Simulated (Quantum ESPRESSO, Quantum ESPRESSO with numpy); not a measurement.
# Strain and the band edges of CO2 (invented, CdI2 type), part 2 of 2

What does a small strain do to the gap and valleys of CO2 (invented, CdI2 type)? The cell was relaxed beforehand at this level; its volume lies 15.8 % over that of the starting entry.

Quantum ESPRESSO 7.5; DFT PBEsol, scalar-relativistic, plane waves, GBRV ultrasoft pseudopotentials.

So far. Step 2 (Ground state): At this level the gap is 4.79 eV on the k-mesh of the self-consistent run, which can miss the band edges. Step 3 (Effective masses): The refined gap is 4.781 eV, 8 meV under the value on the ground-state mesh, which misses an extremum.

### 14. Ground state of the strained cell: along z, -1 %

The cell differs from the one that the last finished run ended in (c 5.155 → 5.053 Å).

Input file relax.in:

```
&CONTROL
  calculation   = 'relax'
  prefix        = 'x'
  outdir        = './tmp'
  pseudo_dir    = './pseudo'
  tprnfor       = .true.
  tstress       = .true.
  forc_conv_thr = 1.5d-04
  etot_conv_thr = 1.0d-06
  nstep         = 40
/
&SYSTEM
  ibrav       = 0
  nat         = 3
  ntyp        = 2
  ecutwfc     = 45.0
  ecutrho     = 270.0
  occupations = 'fixed'
  nbnd        = 10
/
&ELECTRONS
  conv_thr         = 1.0d-10
  mixing_beta      = 0.7
  electron_maxstep = 100
/
&IONS
/
ATOMIC_SPECIES
 C      12.0110  C.upf
 O      15.9990  O.upf
CELL_PARAMETERS angstrom
     2.348070461    0.000000000    0.000000000
    -1.174035231    2.033488669    0.000000000
     0.000000000    0.000000000    5.052604739
ATOMIC_POSITIONS crystal
 C      0.000000000   0.000000000   0.000000000
 O      0.333333333   0.666666667   0.171556534
 O      0.666666667   0.333333333   0.828443466
K_POINTS automatic
 9 9 4 0 0 0
```

Started as:

```sh
OMP_NUM_THREADS=1 mpirun -n 4 pw.x -nk 4 -in relax.in > relax.out
```

Wall time 5.1 s (4 MPI ranks of Arm Neoverse V1, shared host); peak memory 0.16 GiB; 20 s of CPU time.

The relaxation ends 1.0 meV an atom lower, with a largest force of 4.1e-5 eV/Å.

### 15. Strained cell: along z, -1 %

Input file bands.in:

```
&CONTROL
  verbosity = 'high'
  calculation   = 'bands'
  prefix        = 'x'
  outdir        = './tmp'
  pseudo_dir    = './pseudo'
/
&SYSTEM
  nbnd = 14
  ibrav       = 0
  nat         = 3
  ntyp        = 2
  ecutwfc     = 45.0
  ecutrho     = 270.0
  occupations = 'fixed'
/
&ELECTRONS
  diago_full_acc = .true.
  diago_thr_init = 1.0d-9
  conv_thr         = 1.0d-10
  mixing_beta      = 0.7
  electron_maxstep = 100
/
ATOMIC_SPECIES
 C      12.0110  C.upf
 O      15.9990  O.upf
CELL_PARAMETERS angstrom
     2.348070461    0.000000000    0.000000000
    -1.174035231    2.033488669    0.000000000
     0.000000000    0.000000000    5.052604739
ATOMIC_POSITIONS crystal
 C      0.000000000   0.000000000   0.000000000
 O      0.333333333   0.666666667   0.173265904
 O      0.666666667   0.333333333   0.826734096
K_POINTS crystal
 6
   0.500000000  0.500000000  0.000000000 1
   0.000000000  0.500000000  0.000000000 1
   0.500000000  0.000000000  0.000000000 1
  -0.186889130  0.186889130  0.111678561 1
   0.000000000 -0.186889130  0.111678561 1
  -0.186889130  0.000000000 -0.111678561 1
```

Started as:

```sh
OMP_NUM_THREADS=1 mpirun -n 4 pw.x -nk 4 -in bands.in > bands.out
```

It took 1 s on 4 MPI ranks; peak memory 0.16 GiB; 3.6 s of CPU time.

From the highest filled level of the list; bands 1 to 8 are filled. Levels at the listed points:

| k1 | k2 | k3 | band 6 (eV) | band 7 (eV) | band 8 (eV) | band 9 (eV) | band 10 (eV) | band 11 (eV) |
| --- | --- | --- | --- | --- | --- | --- | --- | --- |
| 0.5 | 0.5 | 0 | -3.308 | -0.6735 | -0.4353 | 4.781 | 8.268 | 9.965 |
| 0 | 0.5 | 0 | -3.308 | -0.6735 | -0.4353 | 4.781 | 8.268 | 9.965 |
| 0.5 | 0 | 0 | -3.308 | -0.6735 | -0.4353 | 4.781 | 8.268 | 9.965 |
| -0.1869 | 0.1869 | 0.1117 | -2.551 | -0.6969 | 0 | 6.253 | 7.911 | 8.298 |
| 0 | -0.1869 | 0.1117 | -2.551 | -0.6969 | 0 | 6.253 | 7.911 | 8.298 |
| -0.1869 | 0 | -0.1117 | -2.551 | -0.6969 | 0 | 6.253 | 7.911 | 8.298 |

### 16. Deformation potentials

Levels of different cells share no zero. Differences between bands need none; single edges are taken against the potential at the nuclei.

This step: DFT PBEsol, scalar-relativistic, plane waves, GBRV ultrasoft pseudopotentials (Quantum ESPRESSO with numpy post-processing).

Numbers from this step:

```yaml
modulus_for_uniform_scaling_voigt: 166.6 GPa
conduction_volume_potential: -4.823 eV, from the electrostatic potential at the nuclei
valence_volume_potential: -1.752 eV, from the electrostatic potential at the nuclei
longitudinal_constants: 415.8, 415.8, 6.4 GPa, along x, y and z of the run's Cartesian frame, ions relaxed
effective_acoustic_potentials: 5.75, 1.86 eV, electrons and holes, as the scattering model takes them: the volume part, with a shear part where a uniaxial potential or b and d were obtained; below cubic symmetry the r.m.s. over the strain directions that were run, each counted once
bulk_modulus: 6.3 GPa
volume_deformation_potential_of_the_gap: -3.071 eV, dE_gap/dlnV
```

Central differences at +-0.01; hydro per unit volume strain; mean over a degenerate set; potential at the nuclei: smooth potential under a Gaussian of 0.2 Å, mean over atoms; neither reference gives absolute potentials. Deformation, by row:

| strain | band | point | kx (Å⁻¹) | ky (Å⁻¹) | kz (Å⁻¹) | dE/d(strain), from the electrostatic potential at the nuclei (eV) | the same from the deepest semicore band (eV) | lowest branch less the mean (eV) | highest branch less the mean (eV) |
| --- | --- | --- | --- | --- | --- | --- | --- | --- | --- |
| hydro | conduction | M | -1.338 | 0.772 | 0 | -4.823 | - | - | - |
| hydro | valence | (0,0.19,-0.11) | -0.5 | 0.289 | 0.137 | -1.752 | - | - | - |
| xx | conduction | M | -1.338 | 0.772 | 0 | -4.605 | - | - | - |
| xx | conduction | M | 0 | -1.545 | 0 | -12.49 | - | - | - |
| xx | valence | (0,0.19,-0.11) | -0.5 | 0.289 | 0.137 | -2.43 | - | - | - |
| xx | valence | (0,0.19,-0.11) | 0 | -0.577 | 0.137 | -2.999 | - | - | - |
| zz | conduction | M | -1.338 | 0.772 | 0 | 0.08 | - | - | - |
| zz | valence | (0,0.19,-0.11) | -0.5 | 0.289 | 0.137 | -0.023 | - | - | - |

One per cent more volume, by uniform scaling, moves the gap of 4.78 eV by -31 meV.

### 17. Results

- modulus for uniform scaling (Voigt): 166.6 GPa
- conduction volume potential: -4.823 eV, from the electrostatic potential at the nuclei
- valence volume potential: -1.752 eV, from the electrostatic potential at the nuclei
- longitudinal constants: 415.8, 415.8, 6.4 GPa, along x, y and z of the run's Cartesian frame, ions relaxed
- effective acoustic potentials: 5.75, 1.86 eV, electrons and holes, as the scattering model takes them: the volume part, with a shear part where a uniaxial potential or b and d were obtained; below cubic symmetry the r.m.s. over the strain directions that were run, each counted once
- bulk modulus: 6.3 GPa
- volume deformation potential of the gap: -3.071 eV, dE_gap/dlnV

**Reading.** The gap changes by -3.07 eV per unit of uniform volume strain; no pressure coefficient is given, since the simple scheme used here fails for monoclinic and triclinic cells, for very soft cells and where levels near the edge can cross. Uniform shrinking of the cell opens the gap. Differences between bands need no reference. Shifts of a single edge depend on the reference, and the one used here is not absolute. The structure was built on a prototype and is not known to exist; its stability against other structures was not tested. A zone-centre mode is imaginary: this structure is unstable and would distort.

[Launcher and loader lines and one remark on files are left out of these logs.]

[Logs are printed without paths, hosts, clocks, repeated set-up lines and the standing remarks that a program may print on its own settings, such as how far it seeks lower states.]

[Hosts, paths, dates, database ids (printed as entryN), source tags and the programs' standing remarks are cut or masked in the printed files.]
